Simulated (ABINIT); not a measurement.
**Beyond one shot: LiHF2 (R-3m)**

Aim: iterate the self-energy on LiHF2 (R-3m) and follow the gap from cycle to cycle.

Method: LDA and many-body steps on it, plane waves, in ABINIT 10.8.3.

Most raw output is cut from this account.

## 1. The starting structure

Symmetry: R-3m, No. 166, trigonal system. Conventional cell: a = 2.934 Å, b = 2.934 Å, c = 13.100 Å, α = 90.00°, β = 90.00°, γ = 120.00°. Nearest to Li lie 6 F at 1.99 Å. Nearest to H lie 2 F at 1.14 Å. F has 1 H at 1.14 Å and 3 Li at 1.99 Å nearest. Farther neighbours and most contacts between anions are not listed.

Structure file:

```cif
data_structure
_symmetry_space_group_name_H-M 'R-3m:H'
_symmetry_Int_Tables_number 166
_cell_length_a 2.9340
_cell_length_b 2.9340
_cell_length_c 13.1001
_cell_angle_alpha 90.000
_cell_angle_beta 90.000
_cell_angle_gamma 120.000
_cell_volume 97.66
loop_
_atom_site_label
_atom_site_type_symbol
_atom_site_symmetry_multiplicity
_atom_site_Wyckoff_symbol
_atom_site_fract_x
_atom_site_fract_y
_atom_site_fract_z
_atom_site_occupancy
Li1 Li 3 a 0.00000 0.00000 0.00000 1
H1 H 3 b 0.66667 0.33333 0.83333 1
F1 F 6 c 0.66667 0.33333 0.74664 1
```

The cell and positions are those that the Materials Project relaxed with its own functionals (PBE, PBE+U or r2SCAN), kept fixed.

## 2. Empty states on the mesh, 4×4×4 mesh, 26 bands

This step: ABINIT 10.8.3; DFT, LDA, plane waves, norm-conserving pseudopotentials.

The sums over transitions need many empty states on a uniform mesh; this step solves for them.

The input, run.abi:

```
acell 3*1.0 Angstrom
rprim 
  1.466983587415 0.846963369091 4.366688724100
  -1.466983587415 0.846963369091 4.366688724100
  0.000000000000 -1.693926738182 4.366688724100
ntypat 3
znucl 3 1 9
natom 4
typat 1 2 3 3
xred 
  0.000000000000 0.000000000000 0.000000000000
  0.500000000000 0.500000000000 0.500000000000
  0.413301880000 0.413301880000 0.413301880000
  0.586698120000 0.586698120000 0.586698120000
pp_dirpath "pseudos"
pseudos "Li.upf, H.upf, F.upf"
ecut 36
ngkpt 4 4 4
nshiftk 1
shiftk 0 0 0
kptopt 1
chksymbreak 0
iscf -2
irdden 1
istwfk *1
nband 26
nbdbuf 4
tolwfr 1e-09
nstep 60
prtvol 0
indata_prefix "in"
outdata_prefix "out"
tmpdata_prefix "tmp"
```

Started as:

```bash
$ OMP_NUM_THREADS=1 mpirun -n 4 abinit run.abi > log
```

Elapsed: 6.1 s, on 4 MPI ranks of Arm Neoverse V1, shared host; peak memory 0.27 GiB; 24 s of CPU time.

Numbers from this step:

```yaml
gap: 8.102 eV
k_of_the_valence_top: 0.5, 0.5, 0.5
k_of_the_conduction_bottom: 0, 0, 0
least_direct_gap: 8.305 eV
k_points_computed: 13
lowest_point_of_the_top_converged_band_above_the_valence_top: 28.29 eV
```

On this mesh the gap is 8.102 eV.

The density comes from a self-consistent run that is not shown.

## 3. Screening, 4×4×4 mesh, 22 bands, screening to 87.1 eV

The RPA dielectric matrix is built and inverted for each q.

This step: RPA screening on LDA, plane waves, norm-conserving pseudopotentials.

run.abi: that of step 2 with these lines changed.

```diff
@@ -22,10 +22,11 @@
 chksymbreak 0
-iscf -2
-irdden 1
 istwfk *1
-nband 26
-nbdbuf 4
-tolwfr 1e-09
-nstep 60
-prtvol 0
+occopt 1
+irdwfk 1
+optdriver 3
+nband 22
+ecuteps 3.2
+inclvkb 2
+awtr 1
+symchi 1
 indata_prefix "in"
```

The job ended after 8.6 s (4 MPI ranks; peak memory 0.64 GiB).

Numbers from this step:

```yaml
eps_infinity_with_local_fields_on_this_mesh_along_the_program_s_q_direction: 1.866
the_same_without_local_fields: 1.920
plasma_frequency: 27.61 eV
plane_waves_in_the_screening_matrix: 61
```

Local fields lower ε∞ by 3 %.

## 4. G0W0

The self-energy is evaluated for the states that the input lists, and the levels follow from it, in one-shot runs by the linearised quasiparticle equation.

This step: G0W0 on LDA, plane waves, norm-conserving pseudopotentials.

run.abi: that of step 3 with these lines changed.

```diff
@@ -25,8 +25,17 @@
 irdwfk 1
-optdriver 3
+optdriver 4
 nband 22
+gwcalctyp 0
+ecutsigx 36
+symsigma 1
+nkptgw 2
+kptgw 
+  0.5000000000 0.5000000000 0.5000000000
+  0.0000000000 0.0000000000 0.0000000000
+bdgw 
+  8 11
+  8 11
 ecuteps 3.2
-inclvkb 2
-awtr 1
-symchi 1
+irdscr 1
+ppmodel 1
 indata_prefix "in"
```

The job ended after 3.1 s (4 MPI ranks; peak memory 0.31 GiB; 12 s of CPU time).

This step gave:

- G0W0 gap on the points computed: 13.27 eV
- starting gap on the mesh: 8.102 eV
- k of the valence top: 0.5, 0.5, 0.5
- k of the conduction bottom: 0, 0, 0
- Z at the valence top: 0.832
- Z at the conduction bottom: 0.902
- least direct G0W0 gap on the computed points: 13.51 eV

The gap on the mesh goes from 8.10 eV to 13.27 eV, a correction of +5.16 eV.

## 5. QSGW, cycle 1

This step: QSGW on LDA, plane waves, norm-conserving pseudopotentials.

run.abi: that of step 4 with these lines changed.

```diff
@@ -27,12 +27,34 @@
 nband 22
-gwcalctyp 0
+gwcalctyp 28
 ecutsigx 36
-symsigma 1
-nkptgw 2
+symsigma 0
+nkptgw 13
 kptgw 
+  0.0000000000 0.0000000000 0.0000000000
+  0.2500000000 0.0000000000 0.0000000000
+  0.5000000000 0.0000000000 0.0000000000
+  0.2500000000 0.2500000000 0.0000000000
+  0.5000000000 0.2500000000 0.0000000000
+  -0.2500000000 0.2500000000 0.0000000000
+  0.5000000000 0.5000000000 0.0000000000
+  0.2500000000 0.2500000000 0.2500000000
+  0.5000000000 0.2500000000 0.2500000000
+  -0.2500000000 0.2500000000 0.2500000000
+  0.5000000000 0.5000000000 0.2500000000
+  -0.2500000000 0.5000000000 0.2500000000
   0.5000000000 0.5000000000 0.5000000000
-  0.0000000000 0.0000000000 0.0000000000
 bdgw 
-  8 11
-  8 11
+  1 15
+  1 15
+  1 15
+  1 15
+  1 15
+  1 15
+  1 15
+  1 15
+  1 15
+  1 15
+  1 15
+  1 15
+  1 15
 ecuteps 3.2
@@ -40,2 +62,3 @@
 ppmodel 1
+rhoqpmix 0.3
 indata_prefix "in"
```

Wall time 80 s (4 MPI ranks); peak memory 1.9 GiB.

This step gave:

| Item | Value |
| --- | --- |
| quasiparticle gap on the mesh | 14.09 eV |
| gap of the density functional on the mesh | 8.102 eV |
| k of the valence top | 0.5, 0.5, 0.5 |
| k of the conduction bottom | 0, 0, 0 |
| Z at the valence top | 1 |
| Z at the conduction bottom | 1 |
| least direct quasiparticle gap on the computed points | 14.19 eV |

Against G0W0 in ABINIT (4×4×4 mesh, 22 bands, screening to 87.1 eV, Godby-Needs plasmon pole), the gap moves by +0.822 eV.

## 6. Screening, 4×4×4 mesh, 22 bands, screening to 87.1 eV

This step: RPA screening on LDA, plane waves, norm-conserving pseudopotentials.

The input, run.abi:

```
acell 3*1.0 Angstrom
rprim 
  1.466983587415 0.846963369091 4.366688724100
  -1.466983587415 0.846963369091 4.366688724100
  0.000000000000 -1.693926738182 4.366688724100
ntypat 3
znucl 3 1 9
natom 4
typat 1 2 3 3
xred 
  0.000000000000 0.000000000000 0.000000000000
  0.500000000000 0.500000000000 0.500000000000
  0.413301880000 0.413301880000 0.413301880000
  0.586698120000 0.586698120000 0.586698120000
pp_dirpath "pseudos"
pseudos "Li.upf, H.upf, F.upf"
ecut 36
ngkpt 4 4 4
nshiftk 1
shiftk 0 0 0
kptopt 1
chksymbreak 0
istwfk *1
occopt 1
irdwfk 1
optdriver 3
nband 22
ecuteps 3.2
inclvkb 2
awtr 1
symchi 1
gwcalctyp 28
mbpt_sciss 6.321 eV
nqptdm 1
qptdm 
  0 0 0
indata_prefix "in"
outdata_prefix "out"
tmpdata_prefix "tmp"
```

Run time: 2.8 s. Hardware: 4 MPI ranks; peak memory 0.18 GiB; 11 s of CPU time.

This step gave:

- ε∞ with local fields, on this mesh, along the program's q direction: 1.629
- the same without local fields: 1.660
- plasma frequency: 27.61 eV
- plane waves in the screening matrix: 61

This screening uses the functional's bands under a rigid shift, the mean opening of the cycle before.

## 7. Screening, 4×4×4 mesh, 22 bands, screening to 87.1 eV

This step: RPA screening on LDA from quasiparticle energies and orbitals, plane waves, norm-conserving pseudopotentials.

run.abi: that of step 6 with these lines changed.

```diff
@@ -31,7 +31,18 @@
 symchi 1
+irdqps 1
 gwcalctyp 28
-mbpt_sciss 6.321 eV
-nqptdm 1
+nqptdm 12
 qptdm 
-  0 0 0
+  0.2500000000 0.0000000000 0.0000000000
+  0.5000000000 0.0000000000 0.0000000000
+  0.2500000000 0.2500000000 0.0000000000
+  0.5000000000 0.2500000000 0.0000000000
+  -0.2500000000 0.2500000000 0.0000000000
+  0.5000000000 0.5000000000 0.0000000000
+  0.2500000000 0.2500000000 0.2500000000
+  0.5000000000 0.2500000000 0.2500000000
+  -0.2500000000 0.2500000000 0.2500000000
+  0.5000000000 0.5000000000 0.2500000000
+  -0.2500000000 0.5000000000 0.2500000000
+  0.5000000000 0.5000000000 0.5000000000
 indata_prefix "in"
```

The input, mrgscr.stdin:

```
2
merged
q0_SCR
out_SCR
1
```

Started as:

```bash
$ OMP_NUM_THREADS=1 mpirun -n 4 abinit run.abi > log; mrgscr < mrgscr.stdin
```

Elapsed: 8 s, on 4 MPI ranks; peak memory 0.62 GiB.

This step gave:

```
plasma frequency                    : 27.61 eV
plane waves in the screening matrix : 61
```

This screening reads the quasiparticle levels of the cycle before.

## 8. QSGW, cycle 2

The corrected levels of the last cycle go back in.

This step: QSGW on LDA, plane waves, norm-conserving pseudopotentials.

run.abi: that of step 7 with these lines changed.

```diff
@@ -25,12 +25,10 @@
 irdwfk 1
-optdriver 3
+optdriver 4
 nband 22
-ecuteps 3.2
-inclvkb 2
-awtr 1
-symchi 1
-irdqps 1
 gwcalctyp 28
-nqptdm 12
-qptdm 
+ecutsigx 36
+symsigma 0
+nkptgw 13
+kptgw 
+  0.0000000000 0.0000000000 0.0000000000
   0.2500000000 0.0000000000 0.0000000000
@@ -47,2 +45,21 @@
   0.5000000000 0.5000000000 0.5000000000
+bdgw 
+  1 15
+  1 15
+  1 15
+  1 15
+  1 15
+  1 15
+  1 15
+  1 15
+  1 15
+  1 15
+  1 15
+  1 15
+  1 15
+ecuteps 3.2
+irdscr 1
+ppmodel 1
+irdqps 1
+rhoqpmix 0.3
 indata_prefix "in"
```

Started as:

```bash
$ OMP_NUM_THREADS=1 mpirun -n 4 abinit run.abi > log
```

Wall time 80 s (4 MPI ranks); peak memory 1.9 GiB; 5.3 min of CPU time.

Numbers from this step:

* quasiparticle gap on the mesh: 15.25 eV
* gap of the density functional on the mesh: 8.102 eV
* k of the valence top: 0.5, 0.5, 0.5
* k of the conduction bottom: 0, 0, 0
* least direct quasiparticle gap on the computed points: 15.25 eV

Against the cycle before, the gap moves by +1.158 eV.

## 9. Screening, 4×4×4 mesh, 22 bands, screening to 87.1 eV

This step: RPA screening on LDA, plane waves, norm-conserving pseudopotentials.

The input, run.abi:

```
acell 3*1.0 Angstrom
rprim 
  1.466983587415 0.846963369091 4.366688724100
  -1.466983587415 0.846963369091 4.366688724100
  0.000000000000 -1.693926738182 4.366688724100
ntypat 3
znucl 3 1 9
natom 4
typat 1 2 3 3
xred 
  0.000000000000 0.000000000000 0.000000000000
  0.500000000000 0.500000000000 0.500000000000
  0.413301880000 0.413301880000 0.413301880000
  0.586698120000 0.586698120000 0.586698120000
pp_dirpath "pseudos"
pseudos "Li.upf, H.upf, F.upf"
ecut 36
ngkpt 4 4 4
nshiftk 1
shiftk 0 0 0
kptopt 1
chksymbreak 0
istwfk *1
occopt 1
irdwfk 1
optdriver 3
nband 22
ecuteps 3.2
inclvkb 2
awtr 1
symchi 1
gwcalctyp 28
mbpt_sciss 7.429 eV
nqptdm 1
qptdm 
  0 0 0
indata_prefix "in"
outdata_prefix "out"
tmpdata_prefix "tmp"
```

The job ended after 2.8 s (4 MPI ranks; peak memory 0.18 GiB).

Numbers from this step:

* ε∞ with local fields, on this mesh, along the program's q direction: 1.601
* the same without local fields: 1.630
* plasma frequency: 27.61 eV
* plane waves in the screening matrix: 61

This screening uses the functional's bands under a rigid shift, the mean opening of the cycle before.

## 10. Screening, 4×4×4 mesh, 22 bands, screening to 87.1 eV

This step: RPA screening on LDA from quasiparticle energies and orbitals, plane waves, norm-conserving pseudopotentials.

run.abi: that of step 9 with these lines changed.

```diff
@@ -31,7 +31,18 @@
 symchi 1
+irdqps 1
 gwcalctyp 28
-mbpt_sciss 7.429 eV
-nqptdm 1
+nqptdm 12
 qptdm 
-  0 0 0
+  0.2500000000 0.0000000000 0.0000000000
+  0.5000000000 0.0000000000 0.0000000000
+  0.2500000000 0.2500000000 0.0000000000
+  0.5000000000 0.2500000000 0.0000000000
+  -0.2500000000 0.2500000000 0.0000000000
+  0.5000000000 0.5000000000 0.0000000000
+  0.2500000000 0.2500000000 0.2500000000
+  0.5000000000 0.2500000000 0.2500000000
+  -0.2500000000 0.2500000000 0.2500000000
+  0.5000000000 0.5000000000 0.2500000000
+  -0.2500000000 0.5000000000 0.2500000000
+  0.5000000000 0.5000000000 0.5000000000
 indata_prefix "in"
```

mrgscr.stdin is that of step 7.

Started as:

```bash
$ OMP_NUM_THREADS=1 mpirun -n 4 abinit run.abi > log; mrgscr < mrgscr.stdin
```

Elapsed: 8.4 s, on 4 MPI ranks; peak memory 0.62 GiB; 33 s of CPU time.

This step gave:

* plasma frequency: 27.61 eV
* plane waves in the screening matrix: 61

This screening reads the quasiparticle levels of the cycle before.

## 11. QSGW, cycle 3

This step: QSGW on LDA, plane waves, norm-conserving pseudopotentials.

run.abi: that of step 10 with these lines changed.

```diff
@@ -25,12 +25,10 @@
 irdwfk 1
-optdriver 3
+optdriver 4
 nband 22
-ecuteps 3.2
-inclvkb 2
-awtr 1
-symchi 1
-irdqps 1
 gwcalctyp 28
-nqptdm 12
-qptdm 
+ecutsigx 36
+symsigma 0
+nkptgw 13
+kptgw 
+  0.0000000000 0.0000000000 0.0000000000
   0.2500000000 0.0000000000 0.0000000000
@@ -47,2 +45,21 @@
   0.5000000000 0.5000000000 0.5000000000
+bdgw 
+  1 15
+  1 15
+  1 15
+  1 15
+  1 15
+  1 15
+  1 15
+  1 15
+  1 15
+  1 15
+  1 15
+  1 15
+  1 15
+ecuteps 3.2
+irdscr 1
+ppmodel 1
+irdqps 1
+rhoqpmix 0.3
 indata_prefix "in"
```

Started as:

```bash
$ OMP_NUM_THREADS=1 mpirun -n 4 abinit run.abi > log
```

Wall time 81 s (4 MPI ranks); peak memory 1.9 GiB.

Numbers from this step:

```
quasiparticle gap on the mesh                         : 15.44 eV
gap of the density functional on the mesh             : 8.102 eV
k of the valence top                                  : 0.5, 0.5, 0.5
k of the conduction bottom                            : 0, 0, 0
least direct quasiparticle gap on the computed points : 15.44 eV
```

Against the cycle before, the gap moves by +0.188 eV.

## 12. Screening, 4×4×4 mesh, 22 bands, screening to 87.1 eV

This step: RPA screening on LDA, plane waves, norm-conserving pseudopotentials.

The input, run.abi:

```
acell 3*1.0 Angstrom
rprim 
  1.466983587415 0.846963369091 4.366688724100
  -1.466983587415 0.846963369091 4.366688724100
  0.000000000000 -1.693926738182 4.366688724100
ntypat 3
znucl 3 1 9
natom 4
typat 1 2 3 3
xred 
  0.000000000000 0.000000000000 0.000000000000
  0.500000000000 0.500000000000 0.500000000000
  0.413301880000 0.413301880000 0.413301880000
  0.586698120000 0.586698120000 0.586698120000
pp_dirpath "pseudos"
pseudos "Li.upf, H.upf, F.upf"
ecut 36
ngkpt 4 4 4
nshiftk 1
shiftk 0 0 0
kptopt 1
chksymbreak 0
istwfk *1
occopt 1
irdwfk 1
optdriver 3
nband 22
ecuteps 3.2
inclvkb 2
awtr 1
symchi 1
gwcalctyp 28
mbpt_sciss 7.608 eV
nqptdm 1
qptdm 
  0 0 0
indata_prefix "in"
outdata_prefix "out"
tmpdata_prefix "tmp"
```

Wall time 2.7 s (4 MPI ranks); peak memory 0.18 GiB.

Numbers from this step:

```
ε∞ with local fields, on this mesh, along the program's q direction : 1.597
the same without local fields                                       : 1.625
plasma frequency                                                    : 27.61 eV
plane waves in the screening matrix                                 : 61
```

This screening uses the functional's bands under a rigid shift, the mean opening of the cycle before.

## 13. Screening, 4×4×4 mesh, 22 bands, screening to 87.1 eV

This step: RPA screening on LDA from quasiparticle energies and orbitals, plane waves, norm-conserving pseudopotentials.

run.abi: that of step 12 with these lines changed.

```diff
@@ -31,7 +31,18 @@
 symchi 1
+irdqps 1
 gwcalctyp 28
-mbpt_sciss 7.608 eV
-nqptdm 1
+nqptdm 12
 qptdm 
-  0 0 0
+  0.2500000000 0.0000000000 0.0000000000
+  0.5000000000 0.0000000000 0.0000000000
+  0.2500000000 0.2500000000 0.0000000000
+  0.5000000000 0.2500000000 0.0000000000
+  -0.2500000000 0.2500000000 0.0000000000
+  0.5000000000 0.5000000000 0.0000000000
+  0.2500000000 0.2500000000 0.2500000000
+  0.5000000000 0.2500000000 0.2500000000
+  -0.2500000000 0.2500000000 0.2500000000
+  0.5000000000 0.5000000000 0.2500000000
+  -0.2500000000 0.5000000000 0.2500000000
+  0.5000000000 0.5000000000 0.5000000000
 indata_prefix "in"
```

mrgscr.stdin is that of step 10.

Started as:

```bash
$ OMP_NUM_THREADS=1 mpirun -n 4 abinit run.abi > log; mrgscr < mrgscr.stdin
```

Run time: 8.1 s. Hardware: 4 MPI ranks; peak memory 0.62 GiB.

This step gave:

```yaml
plasma_frequency: 27.61 eV
plane_waves_in_the_screening_matrix: 61
```

This screening reads the quasiparticle levels of the cycle before.

## 14. QSGW, cycle 4

This step: QSGW on LDA, plane waves, norm-conserving pseudopotentials.

run.abi: that of step 13 with these lines changed.

```diff
@@ -25,12 +25,10 @@
 irdwfk 1
-optdriver 3
+optdriver 4
 nband 22
-ecuteps 3.2
-inclvkb 2
-awtr 1
-symchi 1
-irdqps 1
 gwcalctyp 28
-nqptdm 12
-qptdm 
+ecutsigx 36
+symsigma 0
+nkptgw 13
+kptgw 
+  0.0000000000 0.0000000000 0.0000000000
   0.2500000000 0.0000000000 0.0000000000
@@ -47,2 +45,21 @@
   0.5000000000 0.5000000000 0.5000000000
+bdgw 
+  1 15
+  1 15
+  1 15
+  1 15
+  1 15
+  1 15
+  1 15
+  1 15
+  1 15
+  1 15
+  1 15
+  1 15
+  1 15
+ecuteps 3.2
+irdscr 1
+ppmodel 1
+irdqps 1
+rhoqpmix 0.3
 indata_prefix "in"
```

Started as:

```bash
$ OMP_NUM_THREADS=1 mpirun -n 4 abinit run.abi > log
```

Elapsed: 80 s, on 4 MPI ranks; peak memory 1.9 GiB.

This step gave:

```yaml
quasiparticle_gap_on_the_mesh: 15.36 eV
gap_of_the_density_functional_on_the_mesh: 8.102 eV
k_of_the_valence_top: 0.5, 0.5, 0.5
k_of_the_conduction_bottom: 0, 0, 0
least_direct_quasiparticle_gap_on_the_computed_points: 15.36 eV
```

Against the cycle before, the gap moves by −0.074 eV.

## 15. Screening, 4×4×4 mesh, 22 bands, screening to 87.1 eV

This step: RPA screening on LDA, plane waves, norm-conserving pseudopotentials.

The input, run.abi:

```
acell 3*1.0 Angstrom
rprim 
  1.466983587415 0.846963369091 4.366688724100
  -1.466983587415 0.846963369091 4.366688724100
  0.000000000000 -1.693926738182 4.366688724100
ntypat 3
znucl 3 1 9
natom 4
typat 1 2 3 3
xred 
  0.000000000000 0.000000000000 0.000000000000
  0.500000000000 0.500000000000 0.500000000000
  0.413301880000 0.413301880000 0.413301880000
  0.586698120000 0.586698120000 0.586698120000
pp_dirpath "pseudos"
pseudos "Li.upf, H.upf, F.upf"
ecut 36
ngkpt 4 4 4
nshiftk 1
shiftk 0 0 0
kptopt 1
chksymbreak 0
istwfk *1
occopt 1
irdwfk 1
optdriver 3
nband 22
ecuteps 3.2
inclvkb 2
awtr 1
symchi 1
gwcalctyp 28
mbpt_sciss 7.537 eV
nqptdm 1
qptdm 
  0 0 0
indata_prefix "in"
outdata_prefix "out"
tmpdata_prefix "tmp"
```

Wall time 2.8 s (4 MPI ranks); peak memory 0.18 GiB.

This step gave:

```yaml
eps_infinity_with_local_fields_on_this_mesh_along_the_program_s_q_direction: 1.598
the_same_without_local_fields: 1.627
plasma_frequency: 27.61 eV
plane_waves_in_the_screening_matrix: 61
```

This screening uses the functional's bands under a rigid shift, the mean opening of the cycle before.

## 16. Screening, 4×4×4 mesh, 22 bands, screening to 87.1 eV

This step: RPA screening on LDA from quasiparticle energies and orbitals, plane waves, norm-conserving pseudopotentials.

run.abi: that of step 15 with these lines changed.

```diff
@@ -31,7 +31,18 @@
 symchi 1
+irdqps 1
 gwcalctyp 28
-mbpt_sciss 7.537 eV
-nqptdm 1
+nqptdm 12
 qptdm 
-  0 0 0
+  0.2500000000 0.0000000000 0.0000000000
+  0.5000000000 0.0000000000 0.0000000000
+  0.2500000000 0.2500000000 0.0000000000
+  0.5000000000 0.2500000000 0.0000000000
+  -0.2500000000 0.2500000000 0.0000000000
+  0.5000000000 0.5000000000 0.0000000000
+  0.2500000000 0.2500000000 0.2500000000
+  0.5000000000 0.2500000000 0.2500000000
+  -0.2500000000 0.2500000000 0.2500000000
+  0.5000000000 0.5000000000 0.2500000000
+  -0.2500000000 0.5000000000 0.2500000000
+  0.5000000000 0.5000000000 0.5000000000
 indata_prefix "in"
```

mrgscr.stdin is that of step 13.

Started as:

```bash
$ OMP_NUM_THREADS=1 mpirun -n 4 abinit run.abi > log; mrgscr < mrgscr.stdin
```

Wall time 8.1 s (4 MPI ranks); peak memory 0.62 GiB.

This step gave:

| Item | Value |
| --- | --- |
| plasma frequency | 27.61 eV |
| plane waves in the screening matrix | 61 |

This screening reads the quasiparticle levels of the cycle before.

## 17. QSGW, cycle 5

This step: QSGW on LDA, plane waves, norm-conserving pseudopotentials.

run.abi: that of step 16 with these lines changed.

```diff
@@ -25,12 +25,10 @@
 irdwfk 1
-optdriver 3
+optdriver 4
 nband 22
-ecuteps 3.2
-inclvkb 2
-awtr 1
-symchi 1
-irdqps 1
 gwcalctyp 28
-nqptdm 12
-qptdm 
+ecutsigx 36
+symsigma 0
+nkptgw 13
+kptgw 
+  0.0000000000 0.0000000000 0.0000000000
   0.2500000000 0.0000000000 0.0000000000
@@ -47,2 +45,21 @@
   0.5000000000 0.5000000000 0.5000000000
+bdgw 
+  1 15
+  1 15
+  1 15
+  1 15
+  1 15
+  1 15
+  1 15
+  1 15
+  1 15
+  1 15
+  1 15
+  1 15
+  1 15
+ecuteps 3.2
+irdscr 1
+ppmodel 1
+irdqps 1
+rhoqpmix 0.3
 indata_prefix "in"
```

Started as:

```bash
$ OMP_NUM_THREADS=1 mpirun -n 4 abinit run.abi > log
```

Run time: 80 s. Hardware: 4 MPI ranks; peak memory 1.9 GiB; 5.3 min of CPU time.

This step gave:

```
quasiparticle gap on the mesh                         : 15.25 eV
gap of the density functional on the mesh             : 8.102 eV
k of the valence top                                  : 0, 0, 0
k of the conduction bottom                            : 0, 0, 0
least direct quasiparticle gap on the computed points : 15.25 eV
```

Against the cycle before, the gap moves by −0.115 eV.

[end of part 1 of 2]

[Paths, hosts, dates, memory and timing lines, banners, echoed tables and standing remarks are left out of the program output.]

[Logs are printed without paths, hosts, clocks, repeated set-up lines and the standing remarks that a program may print on its own settings, such as how far it seeks lower states.]

[Runs of the session that timed out or met a known fault of the program may be left out.]

[Hosts, paths, dates, database ids (printed as entryN), source tags and the programs' standing remarks are cut or masked in the printed files.]

[G0W0 gaps are taken among the corrected bands and points alone; a level outside them can change the order at an edge.]

[Where the unnamed code stands beside ABINIT at settings called matched, ABINIT's density can come from a denser mesh and the files from another edition; pairs whose starting gaps differed by over 0.03 eV were left out, so agreement reads better than it is.]
